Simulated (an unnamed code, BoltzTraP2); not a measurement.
# Zn2C (invented, antifluorite type): band edges, effective masses and transport, part 2 of 3

Aim: where do the bands of Zn2C (invented, antifluorite type) have their extrema, how heavy are electrons and holes, and what Seebeck coefficient follows?

unnamed code; DFT LDA, scalar-relativistic, plane waves, PAW.

So far, gap on the ground-state mesh (eV): step 2 (a first look on a coarse mesh) 0.851; step 3 (relaxing cell and atoms, k-mesh 8×8×8) 0.168.

## (4) Relaxation

Gaps and masses hang on the geometry, which is therefore relaxed at this level first.

input.yaml reads:

```yaml
crystal:
  lattice:
    - [0.0, 2.5346214556, 2.5346214556]
    - [2.5346214556, 0.0, 2.5346214556]
    - [2.5346214556, 2.5346214556, 0.0]
  atoms:
    - { symbol: C, position: [0.0, 0.0, 0.0] }
    - { symbol: Zn, position: [0.25, 0.25, 0.25] }
    - { symbol: Zn, position: [0.75, 0.75, 0.75] }
kpoints:
  mp_grid: { grid: [12, 12, 12] }
hamiltonian:
  xc: lda
scf:
  occupations: { method: gaussian, width: 0.01 }
output:
  forces: true
  stress: true
  eigenvalues: true
  write_density: true
  write_potential: true
  elf: true
  volumetric_format: npy
relax:
  adjacent_minimum: "off"
  f_tol: 0.005
  max_steps: 80
  cell: { stress_tol: 0.05 }
```

Started as:

```
$ dft run input.yaml --threads 2 --pin off --max-ram 5120MiB --backend cpu --events-out ev --progress --plain --runs-dir out
```

Numbers of over 12 decimals in the logs are rounded to 6 here.

Log:

```text
[...]
Crystal: 3 atoms, lattice volume = 32.566 Å³
Basis set: ecut = 420 eV, 609 PW (Γ)
Bands: 18, of which v1, the nominal top of the filled ones, is band 14 counted from 1 (13 counted from 0)
Symmetry: 48 space group operations
[...]
k-points: 72 of 1728
[...]
SCF iter   1: F=—  HF=-6733.501247 eV  |F-HF|=—  |Δ(HF+E_count)|=         —  Δρ=8.27e-3  dr2=2.05e-2  ethr=1.77e-3  ⟨swp⟩=5.8  Hψ=6152  notcnv=0
[...]
SCF iter   6: F=-6733.495352 eV  HF=-6733.495352 eV  |F-HF|=1.92e-9  |Δ(HF+E_count)|=   3.24e-8  Δρ=2.86e-6  dr2=2.27e-9  ethr=3.57e-10  ⟨swp⟩=8.2  Hψ=8106  notcnv=0
SCF 1 converged in 6 iterations: F = -6733.495352 eV  dr2 = 2.27e-9
[...]
relax step   1: F+E_penalty+E_count = -6733.49535171 eV  Δ(F+E_penalty+E_count) = +0.000e0 eV  max|allowed force component| = 2.159e-17 eV/Å  Δτ_max = 0.0000 Å  P = +0.098 GPa  Ω = 32.566 Å³  (6 SCF iters, dr2 threshold 1.00e-7 eV, accepted)
Crystal: 3 atoms, lattice volume = 32.577 Å³
[...]
SCF iter   6: F=-6733.495335 eV  HF=-6733.495335 eV  |F-HF|=2.73e-12  |Δ(HF+E_count)|=  4.55e-12  Δρ=1.81e-8  dr2=5.63e-14  ethr=1.00e-12  ⟨swp⟩=4.1  Hψ=5882  notcnv=0
SCF 2 converged in 6 iterations: F = -6733.495335 eV  dr2 = 5.63e-14
relax step   2: F+E_penalty+E_count = -6733.49533510 eV  Δ(F+E_penalty+E_count) = +1.662e-5 eV  max|allowed force component| = 6.476e-17 eV/Å  Δτ_max = 0.0000 Å  P = +0.046 GPa  Ω = 32.577 Å³  energy of the carried Pulay correction = -2.125e-5 eV  (6 SCF iters, accepted)
[...]
SCF iter   7: F=-6733.495335 eV  HF=-6733.495335 eV  |F-HF|=9.09e-13  |Δ(HF+E_count)|=  9.09e-13  Δρ=1.89e-8  dr2=1.54e-13  ethr=1.00e-12  ⟨swp⟩=3.0  Hψ=4713  notcnv=0
SCF 3 converged in 7 iterations: F = -6733.495335 eV  dr2 = 1.54e-13
relax step   3: F+E_penalty+E_count = -6733.49533510 eV  Δ(F+E_penalty+E_count) = +1.819e-12 eV  max|allowed force component| = 8.327e-17 eV/Å  Δτ_max = 0.0000 Å  P = +0.047 GPa  Ω = 32.577 Å³  stress off target by 4.70e-2 GPa  SCF on the basis re-selected at this cell (its energy is not comparable with the rows above)  (7 SCF iters)
basis re-selected at this cell: Δ(F+E_penalty+E_count) = +1.819e-12 eV, ΔP = +0.001 GPa vs the last step (what re-selecting the basis moved, of the pressure what is left beyond the Pulay correction that the steps carried, after the strain that the cell walked since its last selection, with what the two solves' SCF thresholds leave and, on support functions, any second-order correction that the steps lacked; it is no  [...]
SCF converged after 7 iterations
Free energy (F): -6733.495335 eV
[...]
Internal energy: -6733.495335 eV  (E = F + TS)
E sigma→0 (E₀):  -6733.495335 eV
Fermi energy:    12.899629 eV
[...]
--- Stress (GPa, compression-positive) ---
        0.046963       0.000000       0.000000
       -0.000000       0.046963      -0.000000
        0.000000       0.000000       0.046963
  P = ⅓ Tr σ = 0.0470 GPa (0.470 kbar)
--- Band table (eV; the first three rows and the last of 72) ---
  k-point 0: bands = [... 10 lower, 5.8387, 12.8151, 12.8151, 12.8151, 12.9835, 16.9531, 16.9531, 16.9531]
  k-point 1: bands = [... 10 lower, 5.7971, 11.7983, 12.6840, 12.6840, 13.6376, 16.8740, 17.1728, 17.1728]
  k-point 2: bands = [... 10 lower, 5.6780, 10.4043, 12.3864, 12.3864, 13.9872, 16.9681, 17.6640, 17.6640]
  k-point 71: bands = [... 10 lower, 5.9467, 7.5390, 7.7082, 7.7082, 16.8002, 18.2119, 18.2119, 18.2786]
--- Relaxed structure (2 steps of the walk, 2 accepted, 1 SCFs on fresh bases) ---
[...]
cell:  # Å, volume = 32.5766 Å³
    - [0, 2.534888, 2.534888]
    - [2.534888, 0, 2.534888]
    - [2.534888, 2.534888, 0]
  atoms:
    - { symbol: C, position: [0, 0, 0] }
    - { symbol: Zn, position: [0.250000, 0.250000, 0.250000] }
    - { symbol: Zn, position: [0.750000, 0.750000, 0.750000] }
```

Run time: 4.3 s. Hardware: 2 threads of Arm Neoverse V1, shared host; peak memory 0.33 GiB.

Little changed from the start: no atom moved by 0.005 Å and no cell edge by 0.1 %.

Numbers from this step:

```yaml
free_energy: -6733.4953 eV
pressure: 0.04696 GPa
energy_per_atom: -2244.4984 eV
```

Valence density in the ac plane of a cell with a along [110], b along [-110] and c along [001] of the cube at fractional y = 0.500, with atoms of C and Zn within 0.2 Å of it. It is the smooth field of the valence electrons, not physical close to the nuclei.

Ten steps, logarithmic in the rise over the least value, from '_' (0 e/Å³) to '@' (30 e/Å³), each cell a mean:
```
....______________......______________..
==::..__________::--==::..__________::--
%%++::________..--##%%++::________..--##
@@**::..........==%%@@**::..........==%%
##==::..::::::..--**##==::..::::::..--**
::::..::------::..::::::..::------::..::
......----==--::..........----==--::....
......::------::..........::------::....
==::..::::--::..::--==::..::::--::..::--
%%++::..........--##%%++::..........--##
@@**::..______..==%%@@**::..______..==%%
##==..________..--**##==..________..--**
::..____________..::::..____________..::
..________________....________________..
```
Columns run along a (7.2 Å), rows up along c (5.1 Å), edges of the conventional cell, whose origin can differ from the input's. Atoms in or near the plane, at fractional coordinates: C at (0.25, 0.50), C at (0.75, 0.50), Zn at (0.00, 0.75), Zn at (0.50, 0.75), Zn at (0.00, 0.25), Zn at (0.50, 0.25).

Electrostatic potential energy in the ac plane of a cell with a along [110], b along [-110] and c along [001] of the cube at fractional y = 0.500, with atoms of C and Zn within 0.2 Å of it. With pseudopotentials it is smooth inside the atoms' cores, unlike the true potential.

Values in eV, 8 rows by 16 columns, each cell a mean:
```
 -3   6  13  15  15  14   9  -1  -3   6  13  15  15  14   9  -1
-31 -16   7  14  14  11  -7 -28 -31 -16   7  14  14  11  -7 -28
-26 -12   8   8   7  10  -3 -23 -26 -12   8   8   7  10  -3 -23
  4   9   4 -32 -39  -7  10   6   4   9   4 -32 -39  -7  10   6
 -3   6   6 -21 -28  -1   8  -1  -3   6   6 -21 -28  -1   8  -1
-31 -16   7  12  12  11  -7 -28 -31 -16   7  12  12  11  -7 -28
-26 -12   9  14  14  12  -3 -23 -26 -12   9  14  14  12  -3 -23
  4  10  13  15  15  14  11   6   4  10  13  15  15  14  11   6
```
Columns run along a (7.2 Å; values clipped at the 3rd and 97th percentile), rows up along c (5.1 Å), edges of the conventional cell, whose origin can differ from the input's. Atoms in or near the plane, at fractional coordinates: C at (0.25, 0.50), C at (0.75, 0.50), Zn at (0.00, 0.75), Zn at (0.50, 0.75), Zn at (0.00, 0.25), Zn at (0.50, 0.25).

ELF in the ac plane of a cell with a along [110], b along [-110] and c along [001] of the cube at fractional y = 0.500, with atoms of C and Zn within 0.2 Å of it. It is the smooth field of the valence electrons, not physical close to the nuclei.

Ten even steps from '_' (0.00) to '@' (0.72), each cell a mean:
```
::::::..______..::::::::::..______..::::
..::::........::::....::::........::::..
__..::::::::::::..____..::::::::::::..__
____::--++**==--..______::--++**==--..__
__..--##@@@@%%==::____..--##@@@@%%==::__
::::++@@@@%%@@##--::::::++@@@@%%@@##--::
::==%%@@==::##@@**--::==%%@@==::##@@**--
::--##@@**++@@@@++::::--##@@**++@@@@++::
..::==%%@@@@@@**::....::==%%@@@@@@**::..
____::++%%%%**--..______::++%%%%**--..__
____::--====--::..______::--====--::..__
__..::::....::::::____..::::....::::::__
::::::..____..::::::::::::..____..::::::
::::::..______..::::::::::..______..::::
```
Columns run along a (7.2 Å), rows up along c (5.1 Å), edges of the conventional cell, whose origin can differ from the input's. Atoms in or near the plane, at fractional coordinates: C at (0.25, 0.50), C at (0.75, 0.50), Zn at (0.00, 0.75), Zn at (0.50, 0.75), Zn at (0.00, 0.25), Zn at (0.50, 0.25).

## (5) Tight relaxation

The runs that follow take small differences, which need a base closer to rest than an ordinary relaxation gives.

input.yaml, the sections that differ from step 4:

```yaml
crystal:
  lattice:
    - [0.0, 2.534887832, 2.534887832]
    - [2.534887832, 0.0, 2.534887832]
    - [2.534887832, 2.534887832, 0.0]
  atoms:
    - { symbol: C, position: [0.0, 0.0, 0.0] }
    - { symbol: Zn, position: [0.25, 0.25, 0.25] }
    - { symbol: Zn, position: [0.75, 0.75, 0.75] }
output:
  forces: true
  stress: true
  eigenvalues: true
relax:
  adjacent_minimum: "off"
  f_tol: 0.001
  max_steps: 60
  cell: { stress_tol: 0.01 }
# kpoints, hamiltonian, scf: as in step 4
```

Log:

```text
[...]
Crystal: 3 atoms, lattice volume = 32.577 Å³
Basis set: ecut = 420 eV, 609 PW (Γ)
Bands: 18, of which v1, the nominal top of the filled ones, is band 14 counted from 1 (13 counted from 0)
Symmetry: 48 space group operations
[...]
k-points: 72 of 1728
[...]
k-point 71: bands = [... 10 lower, 5.9422, 7.5358, 7.7038, 7.7038, 16.7949, 18.2052, 18.2052, 18.2724]
--- Relaxed structure (3 steps of the walk, 3 accepted, 1 SCFs on fresh bases) ---
[...]
cell:  # Å, volume = 32.5859 Å³
    - [0, 2.535127, 2.535127]
    - [2.535127, 0, 2.535127]
    - [2.535127, 2.535127, 0]
  atoms:
    - { symbol: C, position: [0, 0, 0] }
    - { symbol: Zn, position: [0.25, 0.25, 0.25] }
    - { symbol: Zn, position: [0.75, 0.75, 0.75] }
[key lines of the parts left out:]
SCF converged after 9 iterations
Free energy (F): -6733.495333 eV
Fermi energy:    12.894042 eV
P = ⅓ Tr σ = 0.0003 GPa (0.003 kbar)
```

The job ended after 5.3 s (2 threads; peak memory 0.33 GiB; 9.9 s of CPU time).

Little changed from the start: no atom moved by 0.005 Å and no cell edge by 0.1 %.

This step gave:

| Property | Result |
| --- | --- |
| pressure | 3.44e-4 GPa |
| gap on the ground-state mesh | 0.1672 eV |
| direct gap on the ground-state mesh | 0.1672 eV |

## (6) Bands over the whole zone

Transport needs the bands over the whole zone. They are solved at fixed density on 20×20×20 points, with empty bands.

input.yaml reads:

```yaml
crystal:
  lattice:
    - [0.0, 2.5351274891, 2.5351274891]
    - [2.5351274891, 0.0, 2.5351274891]
    - [2.5351274891, 2.5351274891, 0.0]
  atoms:
    - { symbol: C, position: [0.0, 0.0, 0.0] }
    - { symbol: Zn, position: [0.25, 0.25, 0.25] }
    - { symbol: Zn, position: [0.75, 0.75, 0.75] }
kpoints:
  mp_grid: { grid: [12, 12, 12] }
  band_path:
    path:
      - [[0.0, 0.0, 0.0], [0.5, 0.0, 0.5], [0.625, 0.25, 0.625]]
      - [[0.375, 0.375, 0.75], [0.0, 0.0, 0.0], [0.5, 0.5, 0.5], [0.5, 0.25, 0.75], [0.5, 0.0, 0.5]]
    npoints: 8
hamiltonian:
  xc: lda
scf:
  occupations: { method: gaussian, width: 0.01 }
  n_extra_bands: 9
output:
  eigenvalues: true
  boltztrap: { nscf_kmesh: [20, 20, 20] }
checkpoint:
  read: start.run
  write: ck
  compress: false
  write_wavefunctions: false
  write_every: 100000
```

Log:

```text
[...]
Crystal: 3 atoms, lattice volume = 32.586 Å³
Basis set: ecut = 420 eV, 609 PW (Γ)
Bands: 23, of which v1, the nominal top of the filled ones, is band 14 counted from 1 (13 counted from 0)
Symmetry: 48 space group operations
[...]
k-points: 72 of 1728
[...]
SCF iter   6: F=-6733.495333 eV  HF=-6733.495333 eV  |F-HF|=1.82e-12  |Δ(HF+E_count)|=  9.09e-13  Δρ=2.55e-8  dr2=2.06e-13  ethr=1.00e-12  ⟨swp⟩=1.0  Hψ=3600  notcnv=0
SCF 1 converged in 6 iterations: F = -6733.495333 eV  dr2 = 2.06e-13
[...]
NSCF: frozen V_eff on 50 k-points
[...]
SCF converged after 6 iterations
Free energy (F): -6733.495333 eV
[...]
Internal energy: -6733.495333 eV  (E = F + TS)
E sigma→0 (E₀):  -6733.495333 eV
Fermi energy:    12.894042 eV
[...]
--- Band table (eV; the first three rows and the last of 72) ---
  k-point 0: bands = [... 10 lower, 5.8341, 12.8101, 12.8101, 12.8101, 12.9773, 16.9477, 16.9477, 16.9477, ... 5 higher]
  k-point 1: bands = [... 10 lower, 5.7926, 11.7930, 12.6791, 12.6791, 13.6318, 16.8684, 17.1673, 17.1673, ... 5 higher]
  k-point 2: bands = [... 10 lower, 5.6735, 10.3994, 12.3815, 12.3815, 13.9813, 16.9623, 17.6584, 17.6584, ... 5 higher]
  k-point 71: bands = [... 10 lower, 5.9422, 7.5358, 7.7038, 7.7038, 16.7949, 18.2052, 18.2052, 18.2724, ... 5 higher]
```

Elapsed: 4.5 s, on 2 threads; peak memory 0.33 GiB; 8.6 s of CPU time.

Electronic bands along the path, in eV, zero at the Fermi level of the run; v1 is the highest filled band, c1 the lowest empty one:

```csv
point,v3,v2,v1,c1,c2,c3,c4
Γ,-0.08,-0.08,-0.08,0.08,4.05,4.05,4.05
halfway,-3.06,-2.34,-2.34,2.12,2.35,6.38,6.49
X,-5.52,-4.09,-4.09,0.91,1.56,7.56,9.15
halfway,-5.49,-4.92,-3.84,1.21,2.47,7.33,8.68
U,-6.26,-5.34,-3.20,1.56,4.47,6.70,7.92
jump to K,-6.26,-5.34,-3.20,1.56,4.47,6.70,7.92
halfway,-4.01,-3.16,-0.87,2.41,4.35,4.43,6.39
Γ,-0.08,-0.08,-0.08,0.08,4.05,4.05,4.05
halfway,-4.02,-0.83,-0.83,1.13,4.55,5.17,5.17
L,-7.29,-1.29,-1.29,0.97,5.10,5.10,5.86
halfway,-7.07,-3.63,-2.63,2.92,3.67,6.20,6.81
W,-5.36,-5.19,-5.19,3.90,5.31,5.31,5.38
halfway,-5.45,-4.71,-4.61,2.03,2.86,7.05,7.57
X,-5.52,-4.09,-4.09,0.91,1.56,7.56,9.15
```

The electronic bands as a text plot (rows in eV, shown from -7.3 to 4.1 only):

```
    3.8 |++              +       ++++++++++          +++++++
    3.3 |  ++                                          +
    2.9 |    +          +                             +     ++
    2.4 |     ++       +    +++++                    +        +
    1.9 |    ++++++   +    +     ++                 +        + +
    1.5 |  ++     ++++  +++        ++             ++          +++
    1.0 | +        +++++                 +++++++++              +
    0.5 |                            +  +
    0.0 |+                           *++*
   -0.4 | *                      *****   ***
   -0.9 | ***                   *  ***  *   ***
   -1.4 |  ***                **               *****
   -1.9 |                   **     **    **         **
   -2.3 |    ***                 **                 *
   -2.8 |       **         *               *         **
   -3.3 |     **         **     ***                    *
   -3.7 |       *****  **                             * *
   -4.2 |            **       ***           *          *      ***
   -4.7 |         *    *    ****                        **   **
   -5.2 |          **   ****                 **          ****
   -5.6 |            ****   **                           *   ****
   -6.1 |                ***                   *        *
   -6.6 |                                              *
   -7.1 |                                       *******
         Γ           X  U|K            Γ         L        W     X
```

On this path the gap is direct, 0.17 eV, with the valence top at Γ and the conduction bottom at Γ.

## (7) Effective masses

Central differences along 13 directions give the curvature at each extremum. Two step lengths are used, which the caption names.

input.yaml, the sections that differ from step 6:

```yaml
kpoints:
  mp_grid: { grid: [12, 12, 12] }
output:
  eigenvalues: true
  eigenstates:
    kpoints:
      - [0.0, 0.0, 0.0]
      - [0.0, 0.003227825, 0.003227825]
      - [0.003227825, 0.0, 0.003227825]
      - [0.003227825, 0.003227825, 0.0]
      - [0.002282417, 0.002282417, 0.004564833]
      - [-0.002282417, 0.002282417, 0.0]
      - [0.002282417, 0.004564833, 0.002282417]
      - [-0.002282417, 0.0, 0.002282417]
      [... 204 more points cut here ...]
# crystal, hamiltonian, scf, checkpoint: as in step 6
```

Log:

```text
[...]
Crystal: 3 atoms, lattice volume = 32.586 Å³
Basis set: ecut = 420 eV, 609 PW (Γ)
Bands: 23, of which v1, the nominal top of the filled ones, is band 14 counted from 1 (13 counted from 0)
Symmetry: 48 space group operations
[...]
k-points: 72 of 1728
[...]
SCF iter   6: F=-6733.495333 eV  HF=-6733.495333 eV  |F-HF|=1.82e-12  |Δ(HF+E_count)|=  9.09e-13  Δρ=2.55e-8  dr2=2.06e-13  ethr=1.00e-12  ⟨swp⟩=1.0  Hψ=3600  notcnv=0
SCF 1 converged in 6 iterations: F = -6733.495333 eV  dr2 = 2.06e-13
[...]
SCF converged after 6 iterations
Free energy (F): -6733.495333 eV
[...]
Internal energy: -6733.495333 eV  (E = F + TS)
E sigma→0 (E₀):  -6733.495333 eV
Fermi energy:    12.894042 eV
[...]
--- Band table (eV; the first three rows and the last of 72) ---
  k-point 0: bands = [... 10 lower, 5.8341, 12.8101, 12.8101, 12.8101, 12.9773, 16.9477, 16.9477, 16.9477, ... 5 higher]
  k-point 1: bands = [... 10 lower, 5.7926, 11.7930, 12.6791, 12.6791, 13.6318, 16.8684, 17.1673, 17.1673, ... 5 higher]
  k-point 2: bands = [... 10 lower, 5.6735, 10.3994, 12.3815, 12.3815, 13.9813, 16.9623, 17.6584, 17.6584, ... 5 higher]
  k-point 71: bands = [... 10 lower, 5.9422, 7.5358, 7.7038, 7.7038, 16.7949, 18.2052, 18.2052, 18.2724, ... 5 higher]
```

It took 3.7 s on 2 threads; peak memory 0.32 GiB.

This step gave:

```
gap                             : 0.1672 eV
least direct gap at the extrema : 0.1672 eV
```

Principal masses from central differences at 0.008 and 0.03 1/Å; none where several bands meet, where no mass tensor could be fitted or where the gap at the point is too small for a parabola. Band extrema:

```csv
band,point,k1,k2,k3,valleys in the zone,degeneracy,E - E_VBM (eV),direct gap there (eV),m1 (m_e),m2 (m_e),m3 (m_e),DOS mass of one valley (m_e),conductivity mass (m_e),non-parabolicity (1/eV)
conduction,Γ,0,0,0,1,1,0.1672,0.1672,0.0265,0.0265,0.0265,0.0265,0.0265,5.5
conduction,X,0,-0.5,-0.5,3,1,0.9926,5.004,0.281,0.281,0.865,0.409,0.363,-
conduction,L,0,0,-0.5,4,1,1.052,2.253,0.151,0.151,4.56,0.469,0.222,-
valence,Γ,0,0,0,1,3,0,0.1672,-,-,-,-,-,-
```

Cartesian directions of the cell. Directional masses, by row:

```csv
band,point,branch from the edge,offset from the edge (eV),m along 100 (m_e),m along 010 (m_e),m along 001 (m_e),m along 110 (m_e),m along 101 (m_e),m along 011 (m_e),m along 111 (m_e)
conduction,Γ,1,0,0.0264,0.0264,0.0264,0.0265,0.0265,0.0265,0.0265
conduction,X,1,0,0.865,0.281,0.281,0.424,0.424,0.281,0.363
conduction,L,1,0,0.222,0.222,0.222,0.424,0.151,0.151,0.169
valence,Γ,1,0,0.369,0.369,0.369,2.37,2.37,2.37,0.802
valence,Γ,2,0,0.369,0.369,0.369,0.369,0.369,0.369,0.802
valence,Γ,3,0,0.0265,0.0265,0.0265,0.025,0.025,0.025,0.0246
```

The band alignment (eV, zero at the valence-band maximum):

```csv
,energy (eV)
conduction Γ,0.17
conduction X,0.99
conduction L,1.05
valence Γ,0.00
valence Γ,0.00
valence Γ,0.00
```

The refined gap is 0.167 eV, within a few meV of the value on the ground-state mesh. The valence top is threefold here, which spin–orbit coupling would split.

(Continued in part 3 of 3.)

[Launcher and loader lines and one remark on files are left out of these logs.]

[Logs are printed without paths, hosts, clocks, repeated set-up lines and the standing remarks that a program may print on its own settings, such as how far it seeks lower states.]

[Hosts, paths, dates, database ids (printed as entryN), source tags and the programs' standing remarks are cut or masked in the printed files.]
